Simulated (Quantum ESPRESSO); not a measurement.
# ScAlN2 (P4/mmm): zone-centre phonons, part 3 of 3

Aim: the zone-centre modes of ScAlN2 (P4/mmm).

Quantum ESPRESSO 7.5; DFT LDA, scalar-relativistic, plane waves, GBRV ultrasoft pseudopotentials.

So far, mean static dielectric constant: step 6 (modes with the sum rule) 63.5; step 7 (ASR simple) 63.4. The relaxed cell has a = 3.011, c = 4.277 Å (conventional setting).

The structure was built from a prototype and need not be the compound's stable phase.

### Step 8. Sum rules set otherwise (asr no)

Without the rule the raw error of the acoustic modes shows.

The input, dynmat.in:

```
&input
   fildyn = 'g.dyn'
   asr = 'no'
   fileig = 'dynmat.eig'
   lperm = .true.
/
```

On the command line:

```sh
dynmat.x -in dynmat.in > dynmat.out
```

The program printed:

```text
[banner, memory and clock lines left out]
Program DYNMAT v.7.5

     Reading Dynamical Matrix from file g.dyn
     ...Force constants read
     ...epsilon and Z* read
     A direction for q was not specified:TO-LO splitting will be absent

     Polarizability (A^3 units)
     multiply by 0.233456 for Clausius-Mossotti correction
        35.285724    0.000000    0.000000
         0.000000   35.285724    0.000000
         0.000000    0.000000   20.577967

     IR activities are in (D/A)^2/amu units

# mode   [cm-1]    [THz]      IR
    1     -9.55   -0.2863    0.0002
    2     -9.55   -0.2863    0.0002
    3     -9.48   -0.2841    0.0000
    4    200.11    5.9993   41.2875
    5    222.97    6.6846   24.8344
    6    222.97    6.6846   24.8344
    7    268.61    8.0527   16.2966
    8    268.61    8.0527   16.2966
    9    380.10   11.3952    6.1468
   10    490.57   14.7068   37.7954
   11    490.57   14.7068   37.7954
   12    647.34   19.4068   13.8909

Electronic dielectric permittivity tensor (relative, adimensional)
        12.439817    0.000000    0.000000
         0.000000   12.439817    0.000000
         0.000000    0.000000    7.671485

 ... with zone-center polar mode contributions
        60.995926    0.000000    0.000000
         0.000000   60.995926    0.000000
         0.000000    0.000000   68.568062

2 [cm-1]
[end of the log left out, with the tail of the file of modes that dynmat.x writes under the same name]
```

It took 0.75 s on 1 thread of Intel Xeon at 2.70GHz, shared host.

Numbers from this step:

```
highest optical zone-centre mode (no LO-TO term) : 647.3 cm⁻¹
lowest optical zone-centre mode                  : 200.1 cm⁻¹
mean static dielectric constant                  : 63.52
```

Zone-centre frequencies as printed; negative means imaginary. Modes:

| mode | frequency (cm⁻¹) |
| --- | --- |
| 1 | -9.55 |
| 2 | -9.55 |
| 3 | -9.48 |
| 4 | 200.1 |
| 5 | 223 |
| 6 | 223 |
| 7 | 268.6 |
| 8 | 268.6 |
| 9 | 380.1 |
| 10 | 490.6 |
| 11 | 490.6 |
| 12 | 647.3 |

Against the first rule no mode moves by more than 9.6 cm⁻¹.

### Step 9. The LO-TO splitting (1 0 0)

A longitudinal polar mode sets up a macroscopic field that stiffens it; the term hangs on the direction from which q goes to zero.

The input, dynmat.in:

```
&input
   fildyn = 'g.dyn'
   asr = 'crystal'
   fileig = 'dynmat.eig'
   q(1) = 1.0
   q(2) = 0.0
   q(3) = 0.0
/
```

On the command line:

```sh
dynmat.x -in dynmat.in > dynmat.out
```

The program printed:

```text
[banner, memory and clock lines left out]
Program DYNMAT v.7.5

     Reading Dynamical Matrix from file g.dyn
     ...Force constants read
     ...epsilon and Z* read
     Acoustic Sum Rule: || Z*(ASR) - Z*(orig)|| =    2.215894E-02
     Acoustic Sum Rule: ||dyn(ASR) - dyn(orig)||=    3.715926E-04

     Polarizability (A^3 units)
     multiply by 0.233456 for Clausius-Mossotti correction
        35.285724    0.000000    0.000000
         0.000000   35.285724    0.000000
         0.000000    0.000000   20.577967

     IR activities are in (D/A)^2/amu units

# mode   [cm-1]    [THz]      IR
    1     -0.00   -0.0000    0.0000
    2     -0.00   -0.0000    0.0000
    3      0.00    0.0000    0.0000
    4    200.09    5.9985   41.2784
    5    222.95    6.6840   24.8311
    6    248.88    7.4612    0.1580
    7    268.57    8.0514   16.2283
    8    363.24   10.8898    4.4831
    9    380.11   11.3954    6.1418
   10    490.57   14.7068   37.7394
   11    647.34   19.4067   13.8865
   12    719.14   21.5592   74.1578

[end of the log left out, with the tail of the file of modes that dynmat.x writes under the same name]
```

The job ended after 0.75 s (1 thread).

This step gave:

* highest mode moved by the LO-TO term: 719.1 cm⁻¹

Zone-centre frequencies as printed; negative means imaginary. Modes:

| mode | frequency (cm⁻¹) |
| --- | --- |
| 1 | 0 |
| 2 | 0 |
| 3 | 0 |
| 4 | 200.1 |
| 5 | 222.9 |
| 6 | 248.9 |
| 7 | 268.6 |
| 8 | 363.2 |
| 9 | 380.1 |
| 10 | 490.6 |
| 11 | 647.3 |
| 12 | 719.1 |

The field moves 3 modes; the highest of them now lies at 719 cm⁻¹, where the highest that moved away lay at 491.

### Step 10. The LO-TO splitting (0 0 1)

The input, dynmat.in:

```
&input
   fildyn = 'g.dyn'
   asr = 'crystal'
   fileig = 'dynmat.eig'
   q(1) = 0.0
   q(2) = 0.0
   q(3) = 1.0
/
```

On the command line:

```sh
dynmat.x -in dynmat.in > dynmat.out
```

The program printed:

```text
[banner, memory and clock lines left out]
Program DYNMAT v.7.5

     Reading Dynamical Matrix from file g.dyn
     ...Force constants read
     ...epsilon and Z* read
     Acoustic Sum Rule: || Z*(ASR) - Z*(orig)|| =    2.215894E-02
     Acoustic Sum Rule: ||dyn(ASR) - dyn(orig)||=    3.715926E-04

     Polarizability (A^3 units)
     multiply by 0.233456 for Clausius-Mossotti correction
        35.285724    0.000000    0.000000
         0.000000   35.285724    0.000000
         0.000000    0.000000   20.577967

     IR activities are in (D/A)^2/amu units

# mode   [cm-1]    [THz]      IR
    1     -0.00   -0.0000    0.0000
    2     -0.00   -0.0000    0.0000
    3      0.00    0.0000    0.0000
    4    222.95    6.6840   24.8311
    5    222.95    6.6840   24.8311
    6    268.57    8.0514   16.2283
    7    268.57    8.0514   16.2283
    8    352.50   10.5676    0.9261
    9    490.57   14.7068   37.7394
   10    490.57   14.7068   37.7394
   11    517.39   15.5110   10.7554
   12    807.07   24.1952   49.6252

[end of the log left out, with the tail of the file of modes that dynmat.x writes under the same name]
```

Run time: 0.75 s. Hardware: 1 thread.

Read from the output:

* highest mode moved by the LO-TO term: 807.1 cm⁻¹

Zone-centre frequencies as printed; negative means imaginary. Modes:

| mode | frequency (cm⁻¹) |
| --- | --- |
| 1 | 0 |
| 2 | 0 |
| 3 | 0 |
| 4 | 222.9 |
| 5 | 222.9 |
| 6 | 268.6 |
| 7 | 268.6 |
| 8 | 352.5 |
| 9 | 490.6 |
| 10 | 490.6 |
| 11 | 517.4 |
| 12 | 807.1 |

The field moves 3 modes; the highest of them now lies at 807 cm⁻¹, where the highest that moved away lay at 647.

### Step 11. Modes along a direction of q (1 1 1)

The input, dynmat.in:

```
&input
   fildyn = 'g.dyn'
   asr = 'crystal'
   fileig = 'dynmat.eig'
   q(1) = 1.0
   q(2) = 1.0
   q(3) = 1.0
/
```

On the command line:

```sh
dynmat.x -in dynmat.in > dynmat.out
```

The program printed:

```text
[banners, grids, parts of the stress and lines that vanish by symmetry left out]
[banner, memory and clock lines left out]
Program DYNMAT v.7.5

     Reading Dynamical Matrix from file g.dyn
     ...Force constants read
     ...epsilon and Z* read
     Acoustic Sum Rule: || Z*(ASR) - Z*(orig)|| =    2.215894E-02
     Acoustic Sum Rule: ||dyn(ASR) - dyn(orig)||=    3.715926E-04

     Polarizability (A^3 units)
     multiply by 0.233456 for Clausius-Mossotti correction
        35.285724    0.000000    0.000000
         0.000000   35.285724    0.000000
         0.000000    0.000000   20.577967

     IR activities are in (D/A)^2/amu units

# mode   [cm-1]    [THz]      IR
    1     -0.00   -0.0000    0.0000
    2     -0.00   -0.0000    0.0000
[...]
11    616.31   18.4766   25.4450
   12    748.79   22.4480   60.0509

[end of the log left out, with the tail of the file of modes that dynmat.x writes under the same name]
```

The job ended after 0.8 s (1 thread).

This step gave:

```yaml
highest_mode_moved_by_the_lo_to_term: 748.8 cm⁻¹
```

Zone-centre frequencies as printed; negative means imaginary. Modes:

| mode | frequency (cm⁻¹) |
| --- | --- |
| 1 | 0 |
| 2 | 0 |
| 3 | 0 |
| 4 | 209.5 |
| 5 | 222.9 |
| 6 | 253.2 |
| 7 | 268.6 |
| 8 | 357.8 |
| 9 | 399.4 |
| 10 | 490.6 |
| 11 | 616.3 |
| 12 | 748.8 |

The field moves 6 modes; the highest of them now lies at 749 cm⁻¹, where the highest that moved away lay at 647.

### Step 12. Outcome

```
space group after relaxation                                                            : P4/mmm
volume per atom                                                                         : 9.69 Å³
gap on the k-mesh                                                                       : 0.517 eV
highest optical zone-centre mode (no LO-TO term)                                        : 647.3 cm⁻¹
lowest optical zone-centre mode                                                         : 200.1 cm⁻¹
highest mode moved by the LO-TO term (probably not converged in the k mesh)             : 807.1 cm⁻¹
mean high-frequency dielectric constant (probably not converged in the k mesh)          : 10.9
largest Born charge in size (third of the trace) (probably not converged in the k mesh) : 4.74 e
mean static dielectric constant (probably not converged in the k mesh)                  : 63.5
imaginary optical modes at the zone centre (no q mesh in this session)                  : none
```

In words: At the LDA level the optical modes of ScAlN2 (P4/mmm) at the zone centre (no LO-TO term) run from 200 to 647 cm⁻¹. Along the directions run, the highest mode that the macroscopic field moves lies at 807 cm⁻¹. Lattice motion raises the mean dielectric constant from 10.85 to 63.48. ε∞, the Born charges and what follows from them are probably not converged in the k mesh. Of the 9 optical modes, 9 are infrared active alone. These are harmonic frequencies at zero temperature: anharmonic shifts and linewidths and thermal expansion are left out. The structure is a hypothetical one, built on a prototype.

[Host names and launcher messages were left out of these logs when they were recorded.]

[Logs are printed without paths, hosts, clocks, repeated set-up lines and the standing remarks that a program may print on its own settings, such as how far it seeks lower states.]

[Hosts, paths, dates, database ids (printed as entryN), source tags and the programs' standing remarks are cut or masked in the printed files.]
